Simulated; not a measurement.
# SiC/Be2C/ZrB2: a contact from a semiconductor to a metal, part 3 of 6

Wanted: barrier heights, local density of states and T(E) for SiC/Be2C/ZrB2. The semiconductor is SiC zinc blende(111), undoped, with its far face capped by hydrogen, and the metal is ZrB2 AlB2(0001), with Be2C fluorite(111) between them (whole trilayers). After relaxation the nearest pair at the metal is Zr–Be at 2.60 Å, at a slant. The common net has a side of 3.097 Å, which strains the semiconductor by +0.0 %, the layer between by +1.1 % and the metal by -2.6 %, against typed lattice constants near PBE's. The first steps treat the bulk crystals alone.

PBE DFT, plane waves, PAW files (the session's first sound run).

So far. Step 2 (Layer spacing of the electrode, 6 atoms, electrode SiC …): Little changed from the start: no atom moved by 0.005 Å and no cell edge by 0.1 %.

**4. Relaxing the interfaces**

System of this step: SiC/Be2C/ZrB2. The cell holds 23 atoms: 6 C, 3 Si, 6 Be, 3 Zr, 4 B and 1 H. Its edges and angles: a = 3.097 Å, b = 3.097 Å, c = 38.361 Å, α = 90.0°, β = 90.0°, γ = 120.0°. Vacuum lies along c.

The bonds at the contact set its dipole, and with it the barrier heights, so the interface is relaxed first in a short slab. The dipole correction removes the field between the unlike outer faces.

input.yaml

```yaml
crystal:
  lattice:
    - [3.097, 0.0, 0.0]
    - [-1.5485, 2.6820806755, 0.0]
    - [0.0, 0.0, 38.3606169395]
  atoms:
    - { symbol: C, position: [0.0, 0.0, 0.2085472195] }
    - { symbol: Si, position: [0.33333333, 0.66666667, 0.2250281012] }
    - { symbol: C, position: [0.33333333, 0.66666667, 0.2744707465] }
    - { symbol: Si, position: [0.66666667, 0.33333333, 0.2909516282] }
    - { symbol: C, position: [0.66666667, 0.33333333, 0.3403942735] }
    - { symbol: Si, position: [0.0, 0.0, 0.3568751552] }
    - { symbol: Be, position: [0.33333333, 0.66666667, 0.3865664095] }
    - { symbol: C, position: [0.66666667, 0.33333333, 0.402727466] }
    - { symbol: Be, position: [0.0, 0.0, 0.4188885225] }
    - { symbol: Be, position: [0.66666667, 0.33333333, 0.4512106356] }
    - { symbol: C, position: [0.0, 0.0, 0.4673716921] }
    - { symbol: Be, position: [0.33333333, 0.66666667, 0.4835327486] }
    - { symbol: Be, position: [0.0, 0.0, 0.5158548616] }
    - { symbol: C, position: [0.33333333, 0.66666667, 0.5320159182] }
    - { symbol: Be, position: [0.66666667, 0.33333333, 0.5481769747] }
    - { symbol: Zr, position: [0.0, 0.0, 0.6029855268] }
    - { symbol: B, position: [0.33333333, 0.66666667, 0.6501023402] }
    - { symbol: B, position: [0.66666667, 0.33333333, 0.6501023402] }
    - { symbol: Zr, position: [0.0, 0.0, 0.6972191537] }
    - { symbol: B, position: [0.33333333, 0.66666667, 0.7443359671] }
    - { symbol: B, position: [0.66666667, 0.33333333, 0.7443359671] }
    - { symbol: Zr, position: [0.0, 0.0, 0.7914527805] }
    - { symbol: H, position: [0.0, 0.0, 0.1798719768] }
kpoints:
  mp_grid: { grid: [8, 8, 1] }
scf:
  occupations: { method: fermi_dirac, width: 0.1 }
  max_iter: 150
hamiltonian:
  xc: pbe
efield:
  axis: 3
  dipole_correction: true
relax:
  f_tol: 0.04
  max_steps: 60
output:
  forces: true
```

Started as:

```
dft run input.yaml --threads 4 --pin off --max-ram 12288MiB --backend cpu --events-out ev --progress --plain --runs-dir out
```

Numbers of over 12 decimals in the logs are rounded to 6 here.

The log of the run:

```text
[...]
Crystal: 23 atoms, lattice volume = 318.639 Å³
Basis set: ecut = 420 eV, 6189 PW (Γ), exchange–correlation on 48×48×540 points (8 copies of the dense FFT grid, shifted against one another)
Bands: 72, of which v1, the nominal top of the filled ones, is band 49 counted from 1 (48 counted from 0)
Symmetry: 6 space group operations
[...]
k-points: 10 of 64 (time reversal used)
[...]
SCF iter   1: F=—  HF=-17163.339330 eV  |F-HF|=—  |Δ(HF+E_count)|=         —  Δρ=1.29e-2  dr2=4.41e1  ethr=1.77e-3  p=-0.124 e·Å  D=-7.03e-2 V/Å  ΔV_dip=2.70 eV  dr2_dipole=2.01e1  V_vac-E_F(+/−)=5.49/2.83 eV  ⟨swp⟩=10.7  Hψ=4647  notcnv=0  defer=47
efield: sawtooth ramp at fractional position 0.9357 (placed from the atoms, in the widest stretch of the axis that holds none; the zero of the levels goes with the place), width 0.1000; the density the first Hamiltonian is built on has a dipole p = -0.124 e·Å; the dipole correction subtracts the counter field D = -7.03e-2 V/Å, which shifts the + side's vacuum level by +2.70 eV against the − side's; the planar-averaged density in the ramp window peaks in size at 4.9e-4 e/Å³
[...]
SCF iter   2: F=—  HF=-17163.112825 eV  |F-HF|=—  |Δ(HF+E_count)|=   2.27e-1  Δρ=1.28e-2  dr2=1.01e1  ethr=1.77e-3  p=0.041 e·Å  D=2.34e-2 V/Å  ΔV_dip=-0.90 eV  dr2_dipole=4.71e-5  V_vac-E_F(+/−)=4.58/5.48 eV  ⟨swp⟩=4.6  Hψ=1365  notcnv=0  defer=77
[...]
SCF iter  11: F=-17162.704790 eV  HF=-17162.704791 eV  |F-HF|=1.38e-6  |Δ(HF+E_count)|=   3.25e-6  Δρ=1.46e-5  dr2=1.83e-6  ethr=2.08e-8  p=-0.055 e·Å  D=-3.14e-2 V/Å  ΔV_dip=1.20 eV  dr2_dipole=8.30e-8  V_vac-E_F(+/−)=4.51/3.31 eV  ⟨swp⟩=5.4  Hψ=2398  notcnv=0
WARN: efield: at this solve's end the planar-averaged density reaches 8.99e-5 e/Å³ inside the ramp window [0.9096, 0.0617] (bound 1e-5 e/Å³); the window's nearer edge stands 4.53 Å from this solve's nearest atom along the axis. Its work functions, free energy, forces, stress, dipole, levels and responses can be off, and this figure does not tell by how much. A short vacuum, a low `basis.ecutwfc` or `basis.ecutrho_ratio` and negative occupations (`scf.occupations.method`) can put density there. See the manual's quickstart, § The vacuum guard
SCF 1 converged in 11 iterations: F = -17162.704790 eV  dr2 = 1.83e-6
[...]
relax step   1: F+E_penalty+E_count = -17162.70478978 eV  Δ(F+E_penalty+E_count) = +0.000e0 eV  max|allowed force component| = 4.404e0 eV/Å  Δτ_max = 0.0000 Å  (11 SCF iters, dr2 threshold 4.00e-5 eV, accepted)
[...]
SCF iter   1: F=—  HF=-17165.037888 eV  |F-HF|=—  |Δ(HF+E_count)|=         —  Δρ=1.63e-2  dr2=2.42e0  ethr=2.42e-3  p=-0.055 e·Å  D=-3.14e-2 V/Å  ΔV_dip=1.20 eV  dr2_dipole=1.46e0  V_vac-E_F(+/−)=4.58/3.38 eV  ⟨swp⟩=1.0  Hψ=3372  notcnv=0  defer=63
efield: sawtooth ramp at fractional position 0.9357 (handed on by an earlier solve), width 0.1000; the density the first Hamiltonian is built on has a dipole p = -0.055 e·Å; the dipole correction subtracts the counter field D = -3.14e-2 V/Å, which shifts the + side's vacuum level by +1.20 eV against the − side's; the planar-averaged density in the ramp window peaks in size at 6.5e-5 e/Å³
[...]
SCF iter   2: F=—  HF=-17164.797633 eV  |F-HF|=—  |Δ(HF+E_count)|=   2.40e-1  Δρ=7.52e-3  dr2=7.76e-1  ethr=2.42e-3  p=-0.043 e·Å  D=-2.45e-2 V/Å  ΔV_dip=0.94 eV  dr2_dipole=2.51e-1  V_vac-E_F(+/−)=4.43/3.50 eV  ⟨swp⟩=2.7  Hψ=1145  notcnv=0  defer=63
[...]
SCF iter   7: F=-17164.712828 eV  HF=-17164.712854 eV  |F-HF|=2.62e-5  |Δ(HF+E_count)|=   1.51e-5  Δρ=5.87e-5  dr2=3.50e-5  ethr=1.03e-7  p=-0.061 e·Å  D=-3.46e-2 V/Å  ΔV_dip=1.33 eV  dr2_dipole=2.05e-10  V_vac-E_F(+/−)=4.51/3.19 eV  ⟨swp⟩=3.8  Hψ=2683  notcnv=0
[...]
SCF 2 converged in 7 iterations: F = -17164.712828 eV  dr2 = 3.50e-5
relax step   2: F+E_penalty+E_count = -17164.71282767 eV  Δ(F+E_penalty+E_count) = -2.008e0 eV  max|allowed force component| = 3.542e0 eV/Å  Δτ_max = 0.1954 Å  (7 SCF iters, dr2 threshold 1.00e-4 eV, accepted)
[...]
SCF iter   8: F=-17165.850369 eV  HF=-17165.850375 eV  |F-HF|=5.57e-6  |Δ(HF+E_count)|=   1.15e-5  Δρ=2.50e-5  dr2=7.11e-6  ethr=9.72e-8  p=-0.060 e·Å  D=-3.41e-2 V/Å  ΔV_dip=1.31 eV  dr2_dipole=1.30e-8  V_vac-E_F(+/−)=4.52/3.21 eV  ⟨swp⟩=5.0  Hψ=2066  notcnv=0
[...]
SCF 3 converged in 8 iterations: F = -17165.850369 eV  dr2 = 7.11e-6
relax step   3: F+E_penalty+E_count = -17165.85036914 eV  Δ(F+E_penalty+E_count) = -1.138e0 eV  max|allowed force component| = 1.600e0 eV/Å  Δτ_max = 0.1947 Å  (8 SCF iters, dr2 threshold 1.00e-4 eV, accepted)
[...]
relax step   4: F+E_penalty+E_count = -17166.33535616 eV  Δ(F+E_penalty+E_count) = -4.850e-1 eV  max|allowed force component| = 7.933e-1 eV/Å  Δτ_max = 0.1925 Å  (7 SCF iters, dr2 threshold 1.00e-4 eV, accepted)
[...]
relax step   5: F+E_penalty+E_count = -17166.48805474 eV  Δ(F+E_penalty+E_count) = -1.527e-1 eV  max|allowed force component| = 2.055e-1 eV/Å  Δτ_max = 0.2000 Å  (7 SCF iters, dr2 threshold 1.00e-4 eV, accepted)
[...]
relax step   6: F+E_penalty+E_count = -17166.51812029 eV  Δ(F+E_penalty+E_count) = -3.007e-2 eV  max|allowed force component| = 1.767e-1 eV/Å  Δτ_max = 0.1018 Å  (8 SCF iters, dr2 threshold 2.84e-6 eV, accepted)
[...]
relax step   7: F+E_penalty+E_count = -17166.52221436 eV  Δ(F+E_penalty+E_count) = -4.094e-3 eV  max|allowed force component| = 1.531e-1 eV/Å  Δτ_max = 0.0388 Å  (8 SCF iters, dr2 threshold 2.10e-6 eV, accepted)
[...]
relax step   8: F+E_penalty+E_count = -17166.52351895 eV  Δ(F+E_penalty+E_count) = -1.305e-3 eV  max|allowed force component| = 4.654e-2 eV/Å  Δτ_max = 0.0091 Å  (6 SCF iters, dr2 threshold 1.73e-5 eV, accepted)
SCF iter   1: F=—  HF=-17166.523674 eV  |F-HF|=—  |Δ(HF+E_count)|=         —  Δρ=3.74e-4  dr2=5.73e-3  ethr=6.62e-5  p=-0.068 e·Å  D=-3.87e-2 V/Å  ΔV_dip=1.48 eV  dr2_dipole=4.04e-3  V_vac-E_F(+/−)=4.52/3.04 eV  ⟨swp⟩=1.7  Hψ=963  notcnv=0  defer=95
[...]
SCF iter   7: F=-17166.523614 eV  HF=-17166.523614 eV  |F-HF|=4.87e-8  |Δ(HF+E_count)|=   1.11e-9  Δρ=1.99e-6  dr2=5.79e-8  ethr=1.03e-10  p=-0.068 e·Å  D=-3.86e-2 V/Å  ΔV_dip=1.48 eV  dr2_dipole=6.89e-11  V_vac-E_F(+/−)=4.52/3.04 eV  ⟨swp⟩=4.1  Hψ=2781  notcnv=0
[...]
SCF 9 converged in 7 iterations: F = -17166.523614 eV  dr2 = 5.79e-8
relax step   9: F+E_penalty+E_count = -17166.52361368 eV  Δ(F+E_penalty+E_count) = -9.472e-5 eV  max|allowed force component| = 2.313e-2 eV/Å  Δτ_max = 0.0043 Å  (7 SCF iters, accepted)
SCF converged after 7 iterations
Free energy (F): -17166.523614 eV
[...]
Internal energy: -17166.347098 eV  (E = F + TS)
E sigma→0 (E₀):  -17166.435356 eV
Entropy (-TS):   -0.176516 eV (-7.675 meV/atom)
Fermi energy:    6.836088 eV
Dipole field:    D = -0.038648 V/Å  (p = -0.068056 e·Å, saw-weighted, corrected)
Work function:   Φ+ = 4.5201 eV (in doubt: plateau slope 1.4e-2 eV/Å)   Φ− = 3.0396 eV
Levels:          The Fermi level and band energies are counted from a zero that moves with the ramp; work functions are not
Vacuum region:   at the solve's end the planar-averaged density reaches 9.55e-5 e/Å³ inside the ramp window [0.9096, 0.0617] (bound 1e-5 e/Å³)
[...]
--- Forces (eV/Å), atoms counted from 1 ---
  atom   1  C     -0.00000000     0.00000000    -0.00028244
  atom   2  Si     0.00000000    -0.00000000     0.00017863
  atom   3  C     -0.00000000     0.00000000     0.00116086
  atom   4  Si     0.00000000    -0.00000000     0.00061904
  atom   5  C     -0.00000000     0.00000000    -0.00394803
  atom   6  Si     0.00000000    -0.00000000     0.00267330
  atom   7  Be    -0.00000000     0.00000000     0.00057502
  atom   8  C      0.00000000    -0.00000000    -0.01378443
  atom   9  Be     0.00000000    -0.00000000     0.00568176
  atom  10  Be    -0.00000000     0.00000000     0.02203638
  atom  11  C      0.00000000    -0.00000000    -0.01397396
  atom  12  Be     0.00000000    -0.00000000    -0.00582063
  atom  13  Be    -0.00000000     0.00000000    -0.00084294
  atom  14  C      0.00000000    -0.00000000     0.00794305
  atom  15  Be     0.00000000    -0.00000000     0.00005978
  atom  16  Zr    -0.00000000     0.00000000    -0.00417380
  atom  17  B     -0.00000000     0.00000000    -0.02146383
  atom  18  B      0.00000000    -0.00000000     0.02313112
  atom  19  Zr    -0.00000000     0.00000000     0.00085134
  atom  20  B     -0.00000000     0.00000000    -0.00818781
  atom  21  B      0.00000000    -0.00000000     0.00835637
  atom  22  Zr     0.00000000     0.00000000    -0.00047294
  atom  23  H      0.00000000    -0.00000000    -0.00033526
  max |Σ_I F_I| component: 1.94e-5 eV/Å
--- Relaxed structure (9 steps of the walk, 9 accepted, 0 SCFs on fresh bases) ---
  F+E_penalty+E_count = -17166.52361368 eV   max|allowed force component| = 2.313e-2 eV/Å
  atoms:
    - { symbol: C, position: [0, 0, 0.190958] }
    - { symbol: Si, position: [0.333333, 0.666667, 0.206502] }
    - { symbol: C, position: [0.333333, 0.666667, 0.255951] }
    - { symbol: Si, position: [0.666667, 0.333333, 0.272376] }
    - { symbol: C, position: [0.666667, 0.333333, 0.321936] }
    - { symbol: Si, position: [0, 0, 0.338131] }
    - { symbol: Be, position: [0.333333, 0.666667, 0.397755] }
    - { symbol: C, position: [0.666667, 0.333333, 0.415374] }
    - { symbol: Be, position: [0, 0, 0.427361] }
    - { symbol: Be, position: [0.666667, 0.333333, 0.462697] }
    - { symbol: C, position: [0, 0, 0.481606] }
    - { symbol: Be, position: [0.333333, 0.666667, 0.494497] }
    - { symbol: Be, position: [0, 0, 0.528899] }
    - { symbol: C, position: [0.333333, 0.666667, 0.549353] }
    - { symbol: Be, position: [0.666667, 0.333333, 0.557638] }
    - { symbol: Zr, position: [0, 0, 0.606962] }
    - { symbol: B, position: [0.333333, 0.666667, 0.653093] }
    - { symbol: B, position: [0.666667, 0.333333, 0.653485] }
    - { symbol: Zr, position: [0, 0, 0.700269] }
    - { symbol: B, position: [0.333333, 0.666667, 0.747016] }
    - { symbol: B, position: [0.666667, 0.333333, 0.747126] }
    - { symbol: Zr, position: [0, 0, 0.791902] }
    - { symbol: H, position: [0, 0, 0.162131] }
```

Elapsed: 38 s, on 4 threads of Intel Xeon Platinum 8488C (Sapphire Rapids), shared host; peak memory 0.99 GiB.

Step by step:

```
step  energy less that of the first step (eV)  largest force component (eV/Å)
   1                                   0.0000                          4.4041
   2                                  -2.0080                          3.5421
   3                                  -3.1456                          1.5998
   4                                  -3.6306                          0.7933
   5                                  -3.7833                          0.2055
   6                                  -3.8133                          0.1767
   7                                  -3.8174                          0.1531
   8                                  -3.8187                          0.0465
   9                                  -3.8188                          0.0231
```

Forces are held to the 6 operations that the run works with; a distortion that breaks them can't arise in this run.

The atoms that moved most (Å):

```
atom     dx     dy      dz  length
 Si6  0.000  0.000  -0.719   0.719
 Si4  0.000  0.000  -0.713   0.713
 Si2  0.000  0.000  -0.711   0.711
  C3  0.000  0.000  -0.710   0.710
  C5  0.000  0.000  -0.708   0.708
 H23  0.000  0.000  -0.681   0.681
  C1  0.000  0.000  -0.675   0.675
 C14  0.000  0.000   0.665   0.665
```

This step gave:

* free energy: -17166.5236 eV
* Fermi energy: 6.836 eV

The largest force component on a free atom ends at 0.023 eV/Å. At one or more of this run's solves the program warned of density in the dipole ramp over its bound, where dipole, forces and levels can be off.

(Part 3 of 6 ends here.)

[Logs are printed without paths, hosts, clocks, repeated set-up lines and the standing remarks that a program may print on its own settings, such as how far it seeks lower states.]

[Hosts, paths, dates, database ids (printed as entryN), source tags and the programs' standing remarks are cut or masked in the printed files.]
